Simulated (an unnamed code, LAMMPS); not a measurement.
# Molecular dynamics of liquid 1,3,5-triphenylbenzene at 473 K (126 atoms), part 2 of 3

Aim: follow liquid 1,3,5-triphenylbenzene at 473 K (126 atoms) for a short time with forces from DFT, then look at structure and electrons in the last frame.

unnamed code; Kohn-Sham DFT, PBE+D3(BJ), PAW (set soft_2), plane waves.

The cell: 72 C and 54 H. The network of contacts between molecules at the start is that of the classical potential that made the cell. The density was typed from a rule of thumb and may lie off the real one at this temperature. The Brillouin zone is sampled at Γ only, in a cell whose shortest periodic width is 11 Å.

So far. Step 3 (Single point at the start): The r.m.s. force component of 1.4 eV/Å sets the starting point.

### Step 4. Dynamics at 473 K

A Nosé–Hoover thermostat steers the temperature while disturbing the dynamics little. The time step is 0.5 fs, short enough for the stretching of bonds to hydrogen.

Contents of input.yaml:

```yaml
crystal:
  lattice:
    - [11.40104, 0.0, 0.0]
    - [0.0, 11.40104, 0.0]
    - [0.0, 0.0, 11.40104]
  atoms:
    [... the 126 atom lines of step 3 ...]
kpoints:
  mp_grid: { grid: [1, 1, 1] }
hamiltonian:
  xc: pbe
  dispersion: d3bj
scf:
  occupations: { method: fixed }
output:
  forces: true
md:
  timestep: 0.5
  n_steps: 432
  ensemble: nvt_nose_hoover
  temperature: 473
  initial_velocities: maxwell_boltzmann
  seed: 6969
```

On the command line:

```bash
dft run input.yaml --threads 4 --pin off --max-ram 8192MiB --backend cpu --events-out ev --progress --plain --runs-dir out
```

Numbers of over 12 decimals in the logs are rounded to 6 here.

Log:

```text
Warning: md: disabling space-group detection — thermal motion breaks the input geometry's symmetry, so no spatial operation reduces the k-mesh or symmetrises the density; time reversal is kept, so that k and −k are solved as one point where they differ and the mesh holds both, and exact exchange and, on two spinor components, a DFT+U term hold to it where the run has them: [...]
[...]
Crystal: 126 atoms, lattice volume = 1481.950 Å³
Basis set: ecut = 420 eV, 28887 PW (Γ), exchange–correlation on 160×160×160 points (8 copies of the dense FFT grid, shifted against one another)
Bands: 297, of which v1, the nominal top of the filled ones, is band 171 counted from 1 (170 counted from 0)
Symmetry: 1 space group operations
k-points: 1
[...]
SCF iter   1: F=—  HF=-18925.520726 eV  |F-HF|=—  |Δ(HF+E_count)|=         —  Δρ=3.41e-3  dr2=2.15e-1  ethr=1.77e-3  ⟨swp⟩=5.0  Hψ=941  notcnv=0  defer=123
[...]
SCF iter   9: F=-18925.521961 eV  HF=-18925.521961 eV  |F-HF|=1.63e-8  |Δ(HF+E_count)|=   5.30e-8  Δρ=1.67e-6  dr2=5.72e-8  ethr=2.92e-11  ⟨swp⟩=4.0  Hψ=724  notcnv=0
SCF 1 converged in 9 iterations: F = -18925.521961 eV  dr2 = 5.72e-8
[...]
md step     0: t =     0.00 fs  T =   473.0 K  F+E_penalty+E_count = -18925.52196126 eV  E_kin = 7.642497 eV  conserved = -18917.87946382 eV  (9 SCF iters)
[... from here on, the SCF cycles and remarks between the steps are left out ...]
md step     1: t =     0.50 fs  T =   468.4 K  F+E_penalty+E_count = -18925.44881567 eV  E_kin = 7.568186 eV  conserved = -18917.88063037 eV  (8 SCF iters)
md step     2: t =     1.00 fs  T =   468.6 K  F+E_penalty+E_count = -18925.45491557 eV  E_kin = 7.571362 eV  conserved = -18917.88355758 eV  (8 SCF iters)
md step     3: t =     1.50 fs  T =   470.9 K  F+E_penalty+E_count = -18925.49497610 eV  E_kin = 7.608632 eV  conserved = -18917.88635567 eV  (8 SCF iters)
md step     4: t =     2.00 fs  T =   472.6 K  F+E_penalty+E_count = -18925.52313957 eV  E_kin = 7.635462 eV  conserved = -18917.88769753 eV  (8 SCF iters)
md step     5: t =     2.50 fs  T =   472.0 K  F+E_penalty+E_count = -18925.51412834 eV  E_kin = 7.626881 eV  conserved = -18917.88727626 eV  (5 SCF iters)
md step     6: t =     3.00 fs  T =   469.3 K  F+E_penalty+E_count = -18925.46910604 eV  E_kin = 7.583483 eV  conserved = -18917.88566249 eV  (4 SCF iters)
md step     7: t =     3.50 fs  T =   465.7 K  F+E_penalty+E_count = -18925.40793490 eV  E_kin = 7.524164 eV  conserved = -18917.88382330 eV  (4 SCF iters)
md step     8: t =     4.00 fs  T =   462.5 K  F+E_penalty+E_count = -18925.35513172 eV  E_kin = 7.472741 eV  conserved = -18917.88246288 eV  (4 SCF iters)
md step     9: t =     4.50 fs  T =   460.9 K  F+E_penalty+E_count = -18925.32923538 eV  E_kin = 7.447657 eV  conserved = -18917.88167662 eV  (4 SCF iters)
md step    10: t =     5.00 fs  T =   461.7 K  F+E_penalty+E_count = -18925.34076273 eV  E_kin = 7.459697 eV  conserved = -18917.88120036 eV  (8 SCF iters)
md step    11: t =     5.50 fs  T =   465.1 K  F+E_penalty+E_count = -18925.39562123 eV  E_kin = 7.514958 eV  conserved = -18917.88084335 eV  (4 SCF iters)
md step    12: t =     6.00 fs  T =   471.4 K  F+E_penalty+E_count = -18925.49773765 eV  E_kin = 7.617266 eV  conserved = -18917.88070312 eV  (4 SCF iters)
md step    13: t =     6.50 fs  T =   480.7 K  F+E_penalty+E_count = -18925.64765894 eV  E_kin = 7.766838 eV  conserved = -18917.88110584 eV  (4 SCF iters)
md step    14: t =     7.00 fs  T =   492.4 K  F+E_penalty+E_count = -18925.83794649 eV  E_kin = 7.955918 eV  conserved = -18917.88236165 eV  (4 SCF iters)
md step    15: t =     7.50 fs  T =   505.3 K  F+E_penalty+E_count = -18926.04882378 eV  E_kin = 8.164697 eV  conserved = -18917.88449212 eV  (4 SCF iters)
md step    16: t =     8.00 fs  T =   517.5 K  F+E_penalty+E_count = -18926.24826088 eV  E_kin = 8.361558 eV  conserved = -18917.88707332 eV  (4 SCF iters)
md step    17: t =     8.50 fs  T =   526.7 K  F+E_penalty+E_count = -18926.39880893 eV  E_kin = 8.509853 eV  conserved = -18917.88929223 eV  (4 SCF iters)
md step    18: t =     9.00 fs  T =   531.0 K  F+E_penalty+E_count = -18926.47011783 eV  E_kin = 8.580181 eV  conserved = -18917.89019043 eV  (4 SCF iters)
md step    19: t =     9.50 fs  T =   530.1 K  F+E_penalty+E_count = -18926.45324638 eV  E_kin = 8.564320 eV  conserved = -18917.88904572 eV  (4 SCF iters)
md step    20: t =    10.00 fs  T =   525.1 K  F+E_penalty+E_count = -18926.37057009 eV  E_kin = 8.484525 eV  conserved = -18917.88597944 eV  (8 SCF iters)
md step    21: t =    10.50 fs  T =   519.2 K  F+E_penalty+E_count = -18926.27205784 eV  E_kin = 8.389234 eV  conserved = -18917.88252865 eV  (4 SCF iters)
md step    22: t =    11.00 fs  T =   515.5 K  F+E_penalty+E_count = -18926.21099695 eV  E_kin = 8.329405 eV  conserved = -18917.88102803 eV  (4 SCF iters)
md step    23: t =    11.50 fs  T =   515.3 K  F+E_penalty+E_count = -18926.20986190 eV  E_kin = 8.326461 eV  conserved = -18917.88253106 eV  (4 SCF iters)
[...]
md step   337: t =   168.50 fs  T =   446.1 K  F+E_penalty+E_count = -18926.05010346 eV  E_kin = 7.207249 eV  conserved = -18917.88705752 eV  (4 SCF iters, 3 dispersion substeps)
md step   338: t =   169.00 fs  T =   437.6 K  F+E_penalty+E_count = -18925.91944610 eV  E_kin = 7.071113 eV  conserved = -18917.88569613 eV  (4 SCF iters, 3 dispersion substeps)
md step   339: t =   169.50 fs  T =   429.7 K  F+E_penalty+E_count = -18925.79596030 eV  E_kin = 6.942382 eV  conserved = -18917.88421621 eV  (4 SCF iters, 3 dispersion substeps)
md step   340: t =   170.00 fs  T =   423.6 K  F+E_penalty+E_count = -18925.70266573 eV  E_kin = 6.843581 eV  conserved = -18917.88310193 eV  (8 SCF iters, 3 dispersion substeps)
md step   341: t =   170.50 fs  T =   420.4 K  F+E_penalty+E_count = -18925.65751034 eV  E_kin = 6.792352 eV  conserved = -18917.88262586 eV  (4 SCF iters, 3 dispersion substeps)
md step   342: t =   171.00 fs  T =   420.6 K  F+E_penalty+E_count = -18925.66859565 eV  E_kin = 6.796601 eV  conserved = -18917.88293797 eV  (4 SCF iters, 3 dispersion substeps)
md step   343: t =   171.50 fs  T =   424.1 K  F+E_penalty+E_count = -18925.73173173 eV  E_kin = 6.852111 eV  conserved = -18917.88401333 eV  (5 SCF iters, 3 dispersion substeps)
md step   344: t =   172.00 fs  T =   429.7 K  F+E_penalty+E_count = -18925.83105677 eV  E_kin = 6.943298 eV  conserved = -18917.88553017 eV  (4 SCF iters, 3 dispersion substeps)
md step   345: t =   172.50 fs  T =   436.2 K  F+E_penalty+E_count = -18925.94418196 eV  E_kin = 7.048360 eV  conserved = -18917.88687425 eV  (4 SCF iters, 3 dispersion substeps)
md step   346: t =   173.00 fs  T =   442.4 K  F+E_penalty+E_count = -18926.05154666 eV  E_kin = 7.148358 eV  conserved = -18917.88741617 eV  (4 SCF iters, 3 dispersion substeps)
md step   347: t =   173.50 fs  T =   447.8 K  F+E_penalty+E_count = -18926.14540894 eV  E_kin = 7.235619 eV  conserved = -18917.88709049 eV  (4 SCF iters, 3 dispersion substeps)
md step   348: t =   174.00 fs  T =   452.7 K  F+E_penalty+E_count = -18926.23039506 eV  E_kin = 7.314042 eV  conserved = -18917.88663068 eV  (4 SCF iters, 3 dispersion substeps)
[...]
md step   377: t =   188.50 fs  T =   415.1 K  F+E_penalty+E_count = -18925.83955282 eV  E_kin = 6.707091 eV  conserved = -18917.88514745 eV  (4 SCF iters, 3 dispersion substeps)
md step   378: t =   189.00 fs  T =   415.6 K  F+E_penalty+E_count = -18925.85398967 eV  E_kin = 6.714280 eV  conserved = -18917.88546305 eV  (4 SCF iters, 3 dispersion substeps)
md step   379: t =   189.50 fs  T =   417.2 K  F+E_penalty+E_count = -18925.88821934 eV  E_kin = 6.740925 eV  conserved = -18917.88611864 eV  (4 SCF iters, 3 dispersion substeps)
md step   380: t =   190.00 fs  T =   419.4 K  F+E_penalty+E_count = -18925.93174345 eV  E_kin = 6.777127 eV  conserved = -18917.88649864 eV  (8 SCF iters, 3 dispersion substeps)
md step   381: t =   190.50 fs  T =   421.9 K  F+E_penalty+E_count = -18925.97826342 eV  E_kin = 6.816846 eV  conserved = -18917.88633706 eV  (5 SCF iters, 3 dispersion substeps)
md step   382: t =   191.00 fs  T =   424.7 K  F+E_penalty+E_count = -18926.02986524 eV  E_kin = 6.862018 eV  conserved = -18917.88577896 eV  (4 SCF iters, 3 dispersion substeps)
md step   383: t =   191.50 fs  T =   428.3 K  F+E_penalty+E_count = -18926.09509029 eV  E_kin = 6.920831 eV  conserved = -18917.88516590 eV  (4 SCF iters, 3 dispersion substeps)
md step   384: t =   192.00 fs  T =   433.4 K  F+E_penalty+E_count = -18926.18368397 eV  E_kin = 7.002602 eV  conserved = -18917.88490519 eV  (4 SCF iters, 3 dispersion substeps)
[...]
md step   425: t =   212.50 fs  T =   455.3 K  F+E_penalty+E_count = -18926.83425835 eV  E_kin = 7.356493 eV  conserved = -18917.88905311 eV  (4 SCF iters)
md step   426: t =   213.00 fs  T =   455.4 K  F+E_penalty+E_count = -18926.84174392 eV  E_kin = 7.357445 eV  conserved = -18917.88872565 eV  (4 SCF iters)
md step   427: t =   213.50 fs  T =   454.8 K  F+E_penalty+E_count = -18926.83946327 eV  E_kin = 7.348624 eV  conserved = -18917.88842535 eV  (4 SCF iters)
md step   428: t =   214.00 fs  T =   453.9 K  F+E_penalty+E_count = -18926.83201525 eV  E_kin = 7.334227 eV  conserved = -18917.88856043 eV  (4 SCF iters)
md step   429: t =   214.50 fs  T =   452.6 K  F+E_penalty+E_count = -18926.81786387 eV  E_kin = 7.312566 eV  conserved = -18917.88928881 eV  (4 SCF iters)
md step   430: t =   215.00 fs  T =   450.2 K  F+E_penalty+E_count = -18926.78718244 eV  E_kin = 7.274097 eV  conserved = -18917.89034332 eV  (8 SCF iters)
md step   431: t =   215.50 fs  T =   445.9 K  F+E_penalty+E_count = -18926.72585287 eV  E_kin = 7.205271 eV  conserved = -18917.89117572 eV  (4 SCF iters)
md step   432: t =   216.00 fs  T =   439.2 K  F+E_penalty+E_count = -18926.62364895 eV  E_kin = 7.096444 eV  conserved = -18917.89124076 eV  (8 SCF iters)
SCF converged after 8 iterations
Free energy (F): -18926.623649 eV
[...]
Internal energy: -18926.623649 eV  (E = F + TS)
E sigma→0 (E₀):  -18926.623649 eV
Fermi energy:    -0.247602 eV
[...]
--- Forces (eV/Å), atoms counted from 1 ---
  atom   1  C     -1.35489951     0.35906724     1.23588081
  atom   2  C     -0.03132621     1.08036443     0.08209931
  atom   3  C      0.52384632    -0.49309023    -0.28317396
  atom   4  C      0.45802225    -0.65285576     0.08005725
  atom   5  C     -0.64477571     0.89897453    -1.15137304
  atom   6  C      0.34610942     0.15198272     0.14614881
  atom   7  C     -0.25294989    -0.87561422    -0.78725805
  atom   8  C     -0.08198687     0.33861823     1.03791173
  atom   9  C     -0.44907483    -0.38180749    -0.37617363
  atom  10  C     -0.56142130     0.33956038     1.20825723
  atom  11  C     -0.51732529     0.59124041     0.55320457
  atom  12  C      0.36563664    -0.24744091    -1.12960159
  atom  13  C      0.53043101     0.44496666     0.26375848
  atom  14  C      0.02639499     0.93893893     0.58324662
[...]
atom 125  H      0.66108431     0.96666985     0.58352251
  atom 126  H      0.74710317    -0.09179861    -0.11532441
  max |Σ_I F_I| component: 4.74e-5 eV/Å
--- MD trajectory: 432 steps, t = 0.0 → 216.0 fs ---
  final state: T = 439.2 K   F+E_penalty+E_count = -18926.62364895 eV   E_kin = 7.096444 eV
  conserved energy: peak-to-peak 1.416e-2 eV (1.124e-4 eV/atom) over 216.0 fs
```

The job ended after 29 min (4 threads of Arm Neoverse V2, shared host; peak memory 1.4 GiB).

The program notes that it switched symmetry off.

The trajectory, sampled:

| time (fs) | T (K) | potential (meV/atom) | conserved (meV/atom) |
| --- | --- | --- | --- |
| 0.0 | 473 | 0.0 | 0.00 |
| 14.5 | 492 | -2.4 | -0.03 |
| 29.0 | 525 | -7.0 | -0.03 |
| 43.0 | 524 | -7.2 | -0.04 |
| 57.5 | 446 | 2.4 | -0.04 |
| 72.0 | 432 | 3.7 | 0.00 |
| 86.5 | 460 | -0.4 | -0.06 |
| 101.0 | 469 | -2.1 | -0.03 |
| 115.0 | 490 | -5.4 | -0.03 |
| 129.5 | 456 | -2.0 | -0.04 |
| 144.0 | 496 | -8.1 | -0.03 |
| 158.5 | 465 | -5.5 | -0.04 |
| 173.0 | 442 | -4.2 | -0.06 |
| 187.0 | 421 | -3.2 | -0.06 |
| 201.5 | 427 | -5.6 | -0.06 |
| 216.0 | 439 | -8.7 | -0.09 |

Mean square displacement from the first frame to the last: C 0.30 Å², H 0.70 Å².

Mean square displacement against time lag:

| time lag (fs) | C (Å²) | H (Å²) |
| --- | --- | --- |
| 0.5 | 2.5e-5 | 3.0e-4 |
| 4.5 | 0.00191 | 0.0198 |
| 9.0 | 0.00637 | 0.0542 |
| 13.5 | 0.0113 | 0.0899 |
| 18.0 | 0.0155 | 0.107 |
| 22.5 | 0.0192 | 0.103 |
| 27.0 | 0.0233 | 0.0994 |
| 31.5 | 0.0279 | 0.0955 |
| 36.0 | 0.0326 | 0.108 |
| 40.5 | 0.0372 | 0.126 |
| 45.0 | 0.0422 | 0.144 |
| 49.5 | 0.0478 | 0.165 |
| 54.0 | 0.0535 | 0.177 |
| 58.5 | 0.0591 | 0.195 |
| 63.0 | 0.0648 | 0.208 |
| 67.5 | 0.0711 | 0.223 |
| 72.0 | 0.0782 | 0.238 |
| 76.5 | 0.0856 | 0.247 |
| 81.0 | 0.0924 | 0.260 |
| 85.5 | 0.0984 | 0.271 |
| 90.0 | 0.104 | 0.290 |
| 94.5 | 0.109 | 0.313 |
| 99.0 | 0.115 | 0.335 |
| 103.5 | 0.121 | 0.356 |
| 108.0 | 0.128 | 0.367 |

The drift taken off is the plain mean over atoms, not the centre of mass, so with hydrogen in the cell the heavy atoms' values at short lags are too large.

Over the second half of 216 fs the temperature averages 464 K with swings of 28 K r.m.s. The conserved energy stays within 0.11 meV/atom, peak to peak. From first frame to last H has the largest mean square displacement, 0.70 Å² at the end; the farthest move is 1.83 Å. The run spans 0.22 ps, too short for its means to be equilibrium values.

### Step 5. Structure statistics late in the run

The g(r) is a mean over the second half; what follows it is taken at the last frame.

Bonds before and after, by the cutoffs listed below:

| pair | bonds before | bonds after | mean before (Å) | mean after (Å) | spread before (Å) | spread after (Å) |
| --- | --- | --- | --- | --- | --- | --- |
| C-C | 81 | 81 | 1.398 | 1.424 | 0.046 | 0.040 |
| C-H | 54 | 54 | 1.087 | 1.092 | 0.036 | 0.035 |

Density 1.03 g/cm³, 11.76 Å³ an atom.

Mean of 14 frames. Pair distribution functions g(r), in bins of 0.1 Å:

| r (Å) | total | C-C | C-H | H-H |
| --- | --- | --- | --- | --- |
| 0.85 | 0.00 | 0.00 | 0.00 | 0.00 |
| 0.95 | 0.02 | 0.00 | 0.05 | 0.00 |
| 1.05 | 3.99 | 0.00 | 8.14 | 0.00 |
| 1.15 | 2.66 | 0.00 | 5.43 | 0.00 |
| 1.25 | 0.05 | 0.02 | 0.09 | 0.00 |
| 1.35 | 2.68 | 8.21 | 0.00 | 0.00 |
| 1.45 | 3.14 | 9.61 | 0.00 | 0.00 |
| 1.55 | 0.23 | 0.67 | 0.00 | 0.07 |
| 1.65 | 0.01 | 0.00 | 0.00 | 0.07 |
| 1.75 | 0.01 | 0.00 | 0.00 | 0.06 |
| 1.85 | 0.03 | 0.00 | 0.00 | 0.15 |
| 1.95 | 0.09 | 0.00 | 0.07 | 0.32 |
| 2.05 | 0.78 | 0.00 | 1.34 | 0.67 |
| 2.15 | 1.93 | 0.00 | 3.65 | 0.79 |
| 2.25 | 1.14 | 0.06 | 1.81 | 1.27 |
| 2.35 | 0.96 | 1.67 | 0.19 | 1.74 |
| 2.45 | 1.96 | 4.52 | 0.14 | 2.27 |
| 2.55 | 1.20 | 1.71 | 0.54 | 2.06 |
| 2.65 | 0.79 | 0.30 | 0.85 | 1.48 |
| 2.75 | 0.90 | 0.87 | 0.88 | 1.01 |
| 2.85 | 0.94 | 1.06 | 0.93 | 0.75 |
| 2.95 | 0.62 | 0.43 | 0.72 | 0.72 |
| 3.05 | 0.55 | 0.28 | 0.65 | 0.72 |
| 3.15 | 0.47 | 0.19 | 0.60 | 0.64 |
| 3.25 | 0.56 | 0.12 | 0.83 | 0.64 |
| 3.35 | 1.02 | 0.13 | 1.77 | 0.57 |
| 3.45 | 1.12 | 0.22 | 1.92 | 0.58 |
| 3.55 | 0.76 | 0.49 | 0.96 | 0.70 |
| 3.65 | 0.77 | 0.83 | 0.72 | 0.80 |
| 3.75 | 1.08 | 1.43 | 1.00 | 0.70 |
| 3.85 | 1.30 | 1.23 | 1.55 | 0.78 |
| 3.95 | 1.14 | 0.86 | 1.46 | 0.81 |
| 4.05 | 0.96 | 0.69 | 1.19 | 0.86 |
| 4.15 | 0.94 | 0.70 | 0.98 | 1.23 |
| 4.25 | 1.10 | 1.09 | 0.86 | 1.73 |
| 4.35 | 1.19 | 1.26 | 0.88 | 1.91 |
| 4.45 | 1.04 | 1.11 | 0.87 | 1.37 |
| 4.55 | 0.99 | 0.91 | 0.99 | 1.13 |
| 4.65 | 0.97 | 0.80 | 1.06 | 1.01 |
| 4.75 | 1.01 | 0.92 | 1.13 | 0.85 |
| 4.85 | 1.12 | 1.15 | 1.16 | 0.94 |
| 4.95 | 1.16 | 1.34 | 1.08 | 1.06 |
| 5.05 | 1.12 | 1.27 | 1.08 | 0.94 |
| 5.15 | 1.04 | 1.21 | 1.02 | 0.82 |

Bonds by pair of elements; cutoffs follow the first minimum of g(r), held within bounds set by covalent radii, and pairs that aren't listed don't count as bonded:

| pair A-B | cutoff (Å) | bonds | mean length (Å) | spread (Å) | shortest (Å) | B about A | A about B |
| --- | --- | --- | --- | --- | --- | --- | --- |
| C-C | 1.85 | 81 | 1.42 | 0.04 | 1.34 | 2.25 | 2.25 |
| C-H | 1.34 | 54 | 1.09 | 0.035 | 1.01 | 0.75 | 1 |

How many atoms have how many bonded neighbours:

| element | mean | 1 | 3 |
| --- | --- | --- | --- |
| C | 3 | 0 | 72 |
| H | 1 | 54 | 0 |

Bond angles (no mean is given where the spread exceeds 20°):

| angle | count | mean (°) | spread (°) |
| --- | --- | --- | --- |
| C-C-H | 108 | 119 | 5.4 |
| C-C-C | 108 | 120 | 3.3 |

Rings of the network by King's shortest-path rule, up to 12 atoms, one path for each pair of neighbours; H, halogens, alkali and alkaline-earth atoms are left out, and the last column divides by all other atoms, bonded or not:

| ring size (atoms) | rings | per network atom |
| --- | --- | --- |
| 6 | 12 | 0.167 |

First main peaks of g(r), for some of the pairs, lie near 1.4 Å (C-C), 1.1 Å (C-H) and 2.5 Å (H-H). By these cutoffs all C atoms have 3 and all H atoms have 1 bonded neighbour. The C-C-H angle averages 119° with a spread of 5°. All rings counted have 6 atoms.

(Continued in part 3 of 3.)

[Logs are printed without paths, hosts, clocks, repeated set-up lines and the standing remarks that a program may print on its own settings, such as how far it seeks lower states.]

[Hosts, paths, dates, database ids (printed as entryN), source tags and the programs' standing remarks are cut or masked in the printed files.]
